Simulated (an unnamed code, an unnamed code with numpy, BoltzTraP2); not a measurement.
# Ba2TeSe (invented, alpha-NaFeO2 type): deformation potentials from strained cells, part 2 of 2

Wanted: volume and shear deformation potentials of Ba2TeSe (invented, alpha-NaFeO2 type), with elastic constants from the same runs. The cell was relaxed beforehand at this level; its volume lies 6.3 % under that of the starting entry.

unnamed code; DFT PBEsol, scalar-relativistic, plane waves, PAW.

So far. Step 5 (Strained cell: uniform, -0.5 %): The pressure is 0.56 GPa.

### 8. Strained cell: along z, +0.5 % (continued)

From the run's Fermi level; bands 1 to 26 are filled. Levels at the listed points:

| k1 | k2 | k3 | band 24 (eV) | band 25 (eV) | band 26 (eV) | band 27 (eV) | band 28 (eV) | band 29 (eV) |
| --- | --- | --- | --- | --- | --- | --- | --- | --- |
| 0 | 0.5 | 0.5 | -1.795 | -1.181 | -1.074 | 0.7589 | 3.531 | 4.111 |
| 0.5 | 0 | 0.5 | -1.795 | -1.181 | -1.074 | 0.7589 | 3.531 | 4.111 |
| 0.5 | 0.5 | 0 | -1.795 | -1.181 | -1.074 | 0.7589 | 3.531 | 4.111 |
| 0 | 0 | 0 | -0.9138 | -0.7589 | -0.7589 | 2.001 | 2.331 | 2.353 |

### 9. Strained cell: along z, -0.5 %

The opposite sign, so that central differences cancel the even orders.

The cell differs from the one that the last finished run ended in (a 8.314 → 8.241 Å, b 8.314 → 8.241 Å, c 8.314 → 8.241 Å, α 33.3 → 33.6°, β 33.3 → 33.6°, γ 33.3 → 33.6°).

File input.yaml:

```yaml
crystal:
  lattice:
    - [2.3804877576, 1.3743750841, 7.7686574592]
    - [-2.3804877576, 1.3743750841, 7.7686574592]
    - [0.0, -2.7487506589, 7.7686573733]
  atoms:
    - { symbol: Se, position: [1.0, 0.0, 0.0] }
    - { symbol: Te, position: [0.5, 0.5, 0.5] }
    - { symbol: Ba, position: [0.2549509696, 0.2549509696, 0.2549509696] }
    - { symbol: Ba, position: [0.7450490304, 0.7450490304, 0.7450490304] }
kpoints:
  mp_grid: { grid: [6, 6, 6] }
hamiltonian:
  xc: pbesol
scf:
  occupations: { method: gaussian, width: 0.01 }
  n_extra_bands: 8
output:
  forces: true
  stress: true
  eigenvalues: true
  eigenstates:
    kpoints: [[0.0, 0.5, 0.5], [0.5, 0.0, 0.5], [0.5, 0.5, 0.0], [0.0, 0.0, 0.0]]
  write_potential: true
  volumetric_format: npy
relax:
  adjacent_minimum: "off"
  f_tol: 0.002
  max_steps: 30
```

The run is started by

```bash
dft run input.yaml --threads 2 --pin off --max-ram 5120MiB --backend cpu --events-out ev --progress --plain --runs-dir out
```

Numbers of over 12 decimals in the logs are rounded to 6 here.

The log of the run:

```text
[...]
Crystal: 4 atoms, lattice volume = 152.500 Å³
Basis set: ecut = 420 eV, 2935 PW (Γ), FFT grids on a1−a2, a2, −a2+a3, exchange–correlation on 64×120×64 points (8 copies of the dense FFT grid, shifted against one another)
Bands: 34, of which v1, the nominal top of the filled ones, is band 26 counted from 1 (25 counted from 0)
Symmetry: 12 space group operations
[...]
--- Relaxed structure (3 steps of the walk, 2 accepted, 0 SCFs on fresh bases) ---
  F+E_penalty+E_count = -24058.62480503 eV   max|allowed force component| = 2.298e-5 eV/Å
  atoms:
    - { symbol: Se, position: [1.000000, 0.0, 0.0] }
    - { symbol: Te, position: [0.5, 0.5, 0.5] }
    - { symbol: Ba, position: [0.254980, 0.254980, 0.254980] }
    - { symbol: Ba, position: [0.745020, 0.745020, 0.745020] }
[key lines of the parts left out:]
SCF converged after 4 iterations
Free energy (F): -24058.624805 eV
Fermi energy:    7.488625 eV
P = ⅓ Tr σ = 0.1822 GPa (1.822 kbar)
```

Wall time 6.1 s (2 threads of AMD EPYC 9R45, shared host); peak memory 0.59 GiB; 12 s of CPU time.

From the run's Fermi level; bands 1 to 26 are filled. Levels at the listed points:

| k1 | k2 | k3 | band 24 (eV) | band 25 (eV) | band 26 (eV) | band 27 (eV) | band 28 (eV) | band 29 (eV) |
| --- | --- | --- | --- | --- | --- | --- | --- | --- |
| 0 | 0.5 | 0.5 | -1.774 | -1.151 | -1.07 | 0.7559 | 3.568 | 4.148 |
| 0.5 | 0 | 0.5 | -1.774 | -1.151 | -1.07 | 0.7559 | 3.568 | 4.148 |
| 0.5 | 0.5 | 0 | -1.774 | -1.151 | -1.07 | 0.7559 | 3.568 | 4.148 |
| 0 | 0 | 0 | -0.8773 | -0.7559 | -0.7559 | 2.074 | 2.341 | 2.341 |

### 10. Deformation potentials

Levels of different cells share no zero. Differences between bands need none; single edges are taken against a deep semicore band.

This step: DFT PBEsol, scalar-relativistic, plane waves, PAW (unnamed code with numpy post-processing).

Numbers from this step:

```yaml
modulus_for_uniform_scaling_voigt: 35.8 GPa
conduction_volume_potential: 1.521 eV, from the deepest semicore band
valence_volume_potential: -0.634 eV, from the deepest semicore band
longitudinal_constants: 60.8, 60.8, 53.3 GPa, along x, y and z of the run's Cartesian frame, ions relaxed
effective_acoustic_potentials: 1.6, 1.84 eV, electrons and holes, as the scattering model takes them: the volume part, with a shear part where a uniaxial potential or b and d were obtained; below cubic symmetry the r.m.s. over the strain directions that were run, each counted once
bulk_modulus: 35.8 GPa
volume_deformation_potential_of_the_gap: 2.155 eV, dE_gap/dlnV
pressure_coefficient_of_the_gap: -60.2 meV/GPa
```

Central differences at +-0.005; hydro per unit volume strain; mean over a degenerate set; potential at the nuclei: smooth potential under a Gaussian of 0.2 Å, mean over atoms; neither reference gives absolute potentials. Deformation, by row:

| strain | band | point | kx (Å⁻¹) | ky (Å⁻¹) | kz (Å⁻¹) | dE/d(strain), from the electrostatic potential at the nuclei (eV) | the same from the deepest semicore band (eV) | lowest branch less the mean (eV) | highest branch less the mean (eV) |
| --- | --- | --- | --- | --- | --- | --- | --- | --- | --- |
| hydro | conduction | F | 0.66 | 0.381 | -0.268 | - | 1.521 | - | - |
| hydro | valence | Γ | 0 | 0 | 0 | - | -0.634 | 0 | 0 |
| xx | conduction | F | 0.66 | 0.381 | -0.268 | - | 1.418 | - | - |
| xx | conduction | F | 0 | -0.762 | -0.268 | - | 1.204 | - | - |
| xx | valence | Γ | 0 | 0 | 0 | - | -1.598 | -1.655 | 1.655 |
| zz | conduction | F | 0.66 | 0.381 | -0.268 | - | 1.822 | - | - |
| zz | valence | Γ | 0 | 0 | 0 | - | 1.215 | 0 | 0 |

One per cent more volume, by uniform scaling, moves the gap of 1.52 eV by +22 meV.

### 11. Results

* modulus for uniform scaling (Voigt): 35.8 GPa
* conduction volume potential: 1.521 eV, from the deepest semicore band
* valence volume potential: -0.634 eV, from the deepest semicore band
* longitudinal constants: 60.8, 60.8, 53.3 GPa, along x, y and z of the run's Cartesian frame, ions relaxed
* effective acoustic potentials: 1.6, 1.84 eV, electrons and holes, as the scattering model takes them: the volume part, with a shear part where a uniaxial potential or b and d were obtained; below cubic symmetry the r.m.s. over the strain directions that were run, each counted once
* bulk modulus: 35.8 GPa
* volume deformation potential of the gap: 2.155 eV, dE_gap/dlnV
* pressure coefficient of the gap: -60.2 meV/GPa

The gap changes by 2.15 eV per unit of uniform volume strain, and by -60 meV per GPa of hydrostatic pressure. Uniform shrinking of the cell narrows the gap. Differences between bands need no reference. Shifts of a single edge depend on the reference, and the one used here is not absolute. Spin–orbit coupling is left out, which can shift and split bands of the heavier elements. The structure was built on a prototype and is not known to exist; its stability against other structures was not tested.

[Launcher and loader lines and one remark on files are left out of these logs.]

[Logs are printed without paths, hosts, clocks, repeated set-up lines and the standing remarks that a program may print on its own settings, such as how far it seeks lower states.]

[Hosts, paths, dates, database ids (printed as entryN), source tags and the programs' standing remarks are cut or masked in the printed files.]
